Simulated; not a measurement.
# MgCdTe2 (zincblende [001] superlattice) (P-4m2): band gap by G0W0 on PBEsol

How far does one-shot GW move the PBEsol gap of MgCdTe2 (zincblende [001] superlattice) (P-4m2)?

Calculated with an electronic-structure code; PBEsol, then G0W0 on it, plane waves, PAW.

Most raw output is cut from this account.

The structure was built from a prototype and need not be the compound's stable phase.

## Step 1: Starting point

It takes space group P-4m2 (No. 115, tetragonal). Conventional cell: a = 4.576 Å, b = 4.576 Å, c = 6.446 Å, α = 90.00°, β = 90.00°, γ = 90.00°. Nearest to Cd lie 4 Te at 2.81 Å. Nearest to Te lie 2 Mg at 2.79 Å and 2 Cd at 2.81 Å. Mg has 4 Te at 2.79 Å nearest. It derives from CdTe. Farther neighbours and most contacts between anions are not listed.

As a file:

```cif
data_structure
_symmetry_space_group_name_H-M 'P 1'
_symmetry_Int_Tables_number 1
_cell_length_a 4.5764
_cell_length_b 4.5763
_cell_length_c 6.4456
_cell_angle_alpha 90.000
_cell_angle_beta 90.000
_cell_angle_gamma 90.000
_cell_volume 134.99
loop_
_atom_site_label
_atom_site_type_symbol
_atom_site_fract_x
_atom_site_fract_y
_atom_site_fract_z
_atom_site_occupancy
Cd1 Cd 0.00000 0.00000 0.12480 1
Te2 Te 0.50000 0.00000 0.37836 1
Mg3 Mg 0.50000 0.50000 0.62481 1
Te4 Te 0.00000 0.50000 0.87126 1
```

The structure was relaxed with PBEsol. The runs that relaxed it are not among those shown. Spin-orbit coupling is left out unless a step names it.

The logs state that the PAW files were generated under PBE.

## Step 2: Bands along the symmetry lines

Levels along a band path and on the mesh show where this functional puts the band edges.

This step: DFT, PBEsol, plane waves, PAW; PAW set soft_1.

File input.yaml:

```yaml
crystal:
  lattice:
    - [4.5763723604, 0.0, 0.0]
    - [0.0, 4.5763129281, 0.0]
    - [0.0, 0.0, 6.4455745465]
  atoms:
    - { symbol: Cd, position: [0.0, 0.0, 0.1247966976] }
    - { symbol: Te, position: [0.5, 0.0, 0.378355293] }
    - { symbol: Mg, position: [0.5, 0.5, 0.6248127342] }
    - { symbol: Te, position: [0.0, 0.5, 0.8712558523] }
kpoints:
  mp_grid: { grid: [6, 6, 4] }
  band_path:
    path:
      - [[0.0, 0.0, 0.0], [0.5, 0.0, 0.0], [0.5, 0.5, 0.0], [0.0, 0.5, 0.0], [0.0, 0.0, 0.0], [0.0, 0.0, 0.5], [0.5, 0.0, 0.5], [0.5, 0.5, 0.5], [0.0, 0.5, 0.5], [0.0, 0.0, 0.5]]
      - [[0.5, 0.0, 0.0], [0.5, 0.0, 0.5]]
      - [[0.0, 0.5, 0.0], [0.0, 0.5, 0.5]]
      - [[0.5, 0.5, 0.0], [0.5, 0.5, 0.5]]
    npoints: 10
hamiltonian:
  xc: pbesol
  pseudopotentials: { kind: paw, paw: { folder: soft_1 }, xc_functional: pbe }
scf:
  occupations: { method: fermi_dirac, width: 0.02 }
  n_extra_bands: 5
output:
  eigenvalues: true
  write_density: true
  write_potential: true
  elf: true
  volumetric_format: npy
```

On the command line:

```
$ dft run input.yaml --threads 4 --pin off --max-ram 17510MiB --backend cpu --events-out ev --progress --plain --runs-dir out
```

The job ended after 14 s (4 threads of Arm Neoverse V1, shared host; peak memory 0.65 GiB).

This step gave:

```yaml
filled_bands: 31
gap: 1.423 eV
valence_top_at: Γ
conduction_bottom_at: Γ
least_direct_gap: 1.423 eV
```

Over mesh and path the gap is 1.423 eV, direct, at k = Γ. The program's warnings for this run: near symmetry operations not taken.

The electronic bands at the labelled points (eV, zero at the top of the highest nominally filled band):

```
    point  band 28  band 29  band 30  band 31  band 32  band 33  band 34  band 35
        Γ    -1.56    -0.04     0.00     0.00     1.42     2.66     3.11     5.00
  halfway    -1.69    -1.29    -0.65    -0.14     2.72     3.30     4.58     5.03
        X    -1.93    -1.81    -0.74    -0.56     3.42     3.93     5.38     5.39
  halfway    -1.74    -1.66    -1.37    -1.35     3.30     3.53     3.62     4.42
        S    -1.54    -1.53    -1.53    -1.53     2.48     2.61     2.61     3.60
  halfway    -1.74    -1.66    -1.37    -1.35     3.30     3.53     3.62     4.42
        Y    -1.93    -1.81    -0.74    -0.56     3.42     3.93     5.38     5.39
  halfway    -1.69    -1.29    -0.65    -0.14     2.72     3.30     4.58     5.03
        Γ    -1.56    -0.04     0.00     0.00     1.42     2.66     3.11     5.00
  halfway    -1.40    -0.98    -0.29    -0.29     2.38     3.00     3.35     4.39
        Z    -1.08    -1.08    -0.72    -0.72     3.16     3.51     3.66     3.79
  halfway    -0.92    -0.91    -0.78    -0.61     2.76     3.50     4.77     5.05
        U    -0.73    -0.68    -0.51    -0.50     1.99     2.92     5.10     5.17
  halfway    -1.86    -1.74    -1.05    -1.00     3.43     4.14     4.53     4.72
        R    -2.27    -2.00    -1.85    -1.85     4.54     4.54     4.56     5.35
  halfway    -1.86    -1.74    -1.05    -1.00     3.43     4.14     4.52     4.72
        T    -0.73    -0.68    -0.51    -0.50     1.99     2.92     5.10     5.17
  halfway    -0.92    -0.91    -0.78    -0.61     2.76     3.50     4.77     5.05
        Z    -1.08    -1.08    -0.72    -0.72     3.16     3.51     3.66     3.79
jump to X    -1.93    -1.81    -0.74    -0.56     3.42     3.93     5.38     5.39
  halfway    -1.23    -1.18    -0.73    -0.53     2.73     3.49     4.90     5.18
        U    -0.73    -0.68    -0.51    -0.50     1.99     2.92     5.10     5.17
jump to Y    -1.93    -1.81    -0.74    -0.56     3.42     3.93     5.38     5.39
  halfway    -1.23    -1.18    -0.73    -0.53     2.73     3.49     4.90     5.18
        T    -0.73    -0.68    -0.51    -0.50     1.99     2.92     5.10     5.17
jump to S    -1.54    -1.53    -1.53    -1.53     2.48     2.61     2.61     3.60
```

ELF in the ca plane at fractional y = 0.000, with atoms of Cd and Te within 0.2 Å of it. It is the smooth field of the valence electrons, not physical close to the nuclei.

Ten even steps from '0' (0.01) to '9' (0.93), each cell a mean:
```
368632111000000012
234322444210000011
222235666541000001
112466445664100000
014663113576200000
025652001466300000
025652002576300000
113564334665100000
112256656652000001
233223565420000011
346432222100000012
379732110000000112
```
Columns run along c (6.4 Å), rows up along a (4.6 Å). Atoms in or near the plane, at fractional coordinates: Cd at (0.12, 0.00), Te at (0.38, 0.50).

Valence density in the ca plane at fractional y = 0.000, with atoms of Cd and Te within 0.2 Å of it. It is the smooth field of the valence electrons, not physical close to the nuclei.

Values in e/Å³, 7 rows by 16 columns, each cell a mean:
```
 2  9 12  5  1  0  0  0  0  0  0  0  0  0  0  0
 0  1  1  0  0  0  0  0  0  0  0  0  0  0  0  0
 0  0  0  0  1  4  5  2  1  0  0  0  0  0  0  0
 0  0  0  0  2 10 14  6  1  0  0  0  0  0  0  0
 0  0  0  0  1  2  2  1  0  0  0  0  0  0  0  0
 0  1  2  1  0  0  0  0  0  0  0  0  0  0  0  0
 3 13 18  7  1  0  0  0  0  0  0  0  0  0  0  0
```
Columns run along c (6.4 Å), rows up along a (4.6 Å). Atoms in or near the plane, at fractional coordinates: Cd at (0.12, 0.00), Te at (0.38, 0.50).

## Step 3: G0W0 on the 4×4×2 mesh

G0W0 replaces the xc potential by a self-energy built once from the orbitals of the start. Levels are corrected in the window of bands that the input names, at points of the mesh.

This step: G0W0 on PBEsol, plane waves, PAW; PAW set soft_1.

input.yaml, the sections that differ from step 2:

```yaml
kpoints:
  mp_grid: { grid: [4, 4, 2] }
scf:
  occupations: { method: fixed }
gw:
  n_empty_bands: 261
  ecut_chi: 90.0
  qp_bands: [v2, c2]
  qp_kpoints: band_edges
  screening: { model: contour_deformation }
# crystal, hamiltonian: as in step 2
# output: removed
```

Run time: 2.4 min. Hardware: 4 threads; peak memory 1.6 GiB.

Numbers from this step:

```
bands summed                                    : 292
RPA ε∞ on this mesh (eigenvalues)               : 8.143, 9.299, 9.299
plane waves in the screening matrix             : 253
q-points in the mesh                            : 32
G0W0 gap over the corrected points              : 2.338 eV
k of the valence top                            : 0, 0, 0
k of the conduction bottom                      : 0, 0, 0
starting gap on the mesh                        : 1.419 eV
Z at the valence top                            : 0.7539
Z at the conduction bottom                      : 0.7788
least direct G0W0 gap over the corrected points : 2.338 eV
```

Over 8 of 18 irreducible mesh points the G0W0 gap is 2.338 eV, direct, at k = Γ. The PBEsol gap of this run on the mesh is 1.419 eV. The two states that bound the G0W0 gap lie that far apart at the start, so the correction of the gap is 2.338 − 1.419 = +0.919 eV. The start of this run differs from the step before in mesh (6×6×4 and 4×4×2). The program's warnings for this run: near symmetry operations not taken.

Labels follow the order of the start: v1 is the top filled band, c1 the lowest empty one; levels that stay degenerate share a row, the window can cut a multiplet, doubted levels are not marked in this list, bands outside the window were not corrected, and the list may be a part of the corrected levels. Levels before and after the correction, in eV, zero at the valence-band top of each column:

```
           conduction bottom  valence top
Kohn-Sham               1.42         0.00
     G0W0               2.34         0.00
```

```
             level  occupation  energy (eV)
Kohn-Sham  Γ v2-v1           2        0.000
Kohn-Sham     Γ c1           0        1.419
Kohn-Sham     Γ c2           0        2.659
     G0W0  Γ v2-v1           2        0.000
     G0W0     Γ c1           0        2.338
     G0W0     Γ c2           0        3.332
```

The parts of the quasiparticle energy for the two states that bound the G0W0 gap, in eV on the run's own scale (QP = start + Σx + Σc − Vxc, with Σc at the quasiparticle energy):

```
             edge  k  band  start       Σx      Σc      Vxc      Z     QP
      valence top  Γ    30  5.803  −16.845   1.491  −14.838  0.754  5.287
conduction bottom  Γ    32  7.222   −8.472  −3.582  −12.456  0.779  7.625
```

## Step 4: Spin-orbit coupling in PBEsol

This run has two-component orbitals with spin-orbit coupling.

This step: DFT, PBEsol with spin-orbit coupling, plane waves, PAW; PAW set soft_1.

File input.yaml:

```yaml
crystal:
  lattice:
    - [4.5763723604, 0.0, 0.0]
    - [0.0, 4.5763129281, 0.0]
    - [0.0, 0.0, 6.4455745465]
  atoms:
    - { symbol: Cd, position: [0.0, 0.0, 0.1247966976] }
    - { symbol: Te, position: [0.5, 0.0, 0.378355293] }
    - { symbol: Mg, position: [0.5, 0.5, 0.6248127342] }
    - { symbol: Te, position: [0.0, 0.5, 0.8712558523] }
kpoints:
  mp_grid: { grid: [6, 6, 4] }
  band_path:
    path:
      - [0.0, 0.0, 0.0]
      - [0.5, 0.0, 0.0]
      - [0.5, 0.5, 0.0]
      - [0.0, 0.5, 0.0]
      - [0.0, 0.0, 0.5]
      - [0.5, 0.0, 0.5]
      - [0.5, 0.5, 0.5]
      - [0.0, 0.5, 0.5]
    npoints: 1
hamiltonian:
  xc: pbesol
  pseudopotentials: { kind: paw_fr, paw: { folder: soft_1 }, xc_functional: pbe }
scf:
  occupations: { method: fixed }
  n_extra_bands: 10
magnetization:
  noncollinear: true
  spin_orbit: true
output:
  eigenvalues: true
```

Wall time 43 s (4 threads); peak memory 1.3 GiB.

This step gave:

```yaml
gap: 1.158 eV
valence_top_at: Γ
conduction_bottom_at: Γ
least_direct_gap: 1.158 eV
```

Over mesh and listed points the gap is 1.158 eV, direct, at k = Γ. PBEsol+SOC against PBEsol: 1.158 − 1.423 = −0.265 eV, with the same mesh, set of files (read in its fully relativistic form for the spin-orbit run) and cutoff, and both edges at the same k points. The spin-orbit run sees mesh and listed points alone, so its gap is an upper bound: the coupling can move an edge off these points, the more so as this crystal has no centre of inversion, and the change over the zone, its sign included where it is small, is not known. The program's warnings for this run: near symmetry operations not taken.

## Step 5: The runs together

Each gap is the least one over the points named; times are wall times on shared hosts, not benchmarks. A G0W0 time includes the run's own self-consistent start. Runs with listed points see these and the mesh alone, so an edge that moves elsewhere is missed. Rows marked * are further runs, not shown as steps, whose inputs differ from the G0W0 step on the same start in the columns given; solver thresholds can differ too.

```
       level   mesh       files, cutoff  bands summed, screening                           points  gap (eV)  valence top  conduction bottom  least direct gap (eV)     time
      PBEsol  6×6×4  soft_1 PAW, 420 eV                        -                    mesh and path     1.423            Γ                  Γ                  1.423     14 s
  PBEsol+SOC  6×6×4  soft_1 PAW, 420 eV                        -           mesh and listed points     1.158            Γ                  Γ                  1.158     43 s
G0W0@PBEsol*  4×4×2  soft_1 PAW, 420 eV                97, 36 eV  8 of 18 irreducible mesh points     2.283            Γ                  Γ                  2.283     27 s
 G0W0@PBEsol  4×4×2  soft_1 PAW, 420 eV               292, 90 eV  8 of 18 irreducible mesh points     2.338            Γ                  Γ                  2.338  2.4 min
```

## Step 6: Results

```
PBEsol gap over mesh and path                        : 1.423 eV, direct, at k = Γ
G0W0@PBEsol gap over 8 of 18 irreducible mesh points : 2.338 eV, direct, at k = Γ
PBEsol+SOC gap over mesh and listed points           : 1.158 eV
GW settings                                          : 4×4×2 mesh, 261 empty bands, screening to 90 eV, PAW set soft_1 files
known limits                                         : finite bands, screening cutoff and k mesh; no spin-orbit coupling in G0W0; d shells not analysed; screening cutoff under 40 eV in some runs
```

What this shows: Over 8 of 18 irreducible mesh points the G0W0 gap is 2.338 eV, direct, at k = Γ. The PBEsol gap of this run on the mesh is 1.419 eV. The two states that bound the G0W0 gap lie that far apart at the start, so the correction of the gap is 2.338 − 1.419 = +0.919 eV. The valence state moves by 5.287 − 5.803 = −0.516 eV and the conduction state by 7.625 − 7.222 = +0.403 eV, on the run's own scale; with 97 bands the edge states move by −0.021 and +0.843 eV, so the split between the edges depends on the bands and cutoff. Both edges that PBEsol shows over mesh and path lie at k points where levels were corrected. Levels at other points were not corrected, so a lower G0W0 gap elsewhere in the zone is not ruled out. From 97 bands and 36 eV to 292 bands and 90 eV the gap moves by 2.338 − 2.283 = +0.055 eV; bands and screening cutoff rise together, so their parts are not told apart. Two runs can't test a law of convergence, so the limit is not known. PBEsol+SOC against PBEsol: 1.158 − 1.423 = −0.265 eV, with the same mesh, set of files (read in its fully relativistic form for the spin-orbit run) and cutoff, and both edges at the same k points. The spin-orbit run sees mesh and listed points alone, so its gap is an upper bound: the coupling can move an edge off these points, the more so as this crystal has no centre of inversion, and the change over the zone, its sign included where it is small, is not known. What spin-orbit coupling does to the G0W0 levels was not computed, so no sum with the G0W0 gap is formed. For the G0W0 step: the program's warnings for this run: near symmetry operations not taken. For the further run with 97 bands on the 4×4×2 mesh, the program warns: near symmetry operations not taken. The G0W0 runs are scalar-relativistic. One-shot GW is known to converge slowly in bands for compounds with shallow d shells. The cell holds Cd; the filling of the d shell and its place against the gap were not analysed here. No pair of G0W0 runs that differ in the mesh alone is shown (4×4×2 is a supercell whose nearest images lie 13 Å apart), so the error from the mesh is not known here. G0W0 is shown with one set of atomic data (soft_1 PAW), so the error from the files is not known here. A screening cutoff under 40 eV is crude: G0W0@PBEsol with 97 bands at 36 eV.

[Paths, hosts, dates, memory and timing lines, banners, echoed tables and standing remarks are left out of the program output.]

[Logs are printed without paths, hosts, clocks, repeated set-up lines and the standing remarks that a program may print on its own settings, such as how far it seeks lower states.]

[Runs of the session that timed out or met a known fault of the program may be left out.]

[Cells called generated may have been cut or substituted from an entry of the Crystallography Open Database or the Materials Project.]

[Hosts, paths, dates, database ids (printed as entryN), source tags and the programs' standing remarks are cut or masked in the printed files.]

[Where an RPA ε∞ is given, it is that of the G0W0 mesh and is not shown converged in it. Names of k-points follow the symmetry that the program found, which can be lower than the space group named. Band edges on a path are those of the sampled points; other points can move an edge, and change direct to indirect where valleys lie close.]

[Hybrid gaps are those of their k-mesh and are not shown converged in it.]
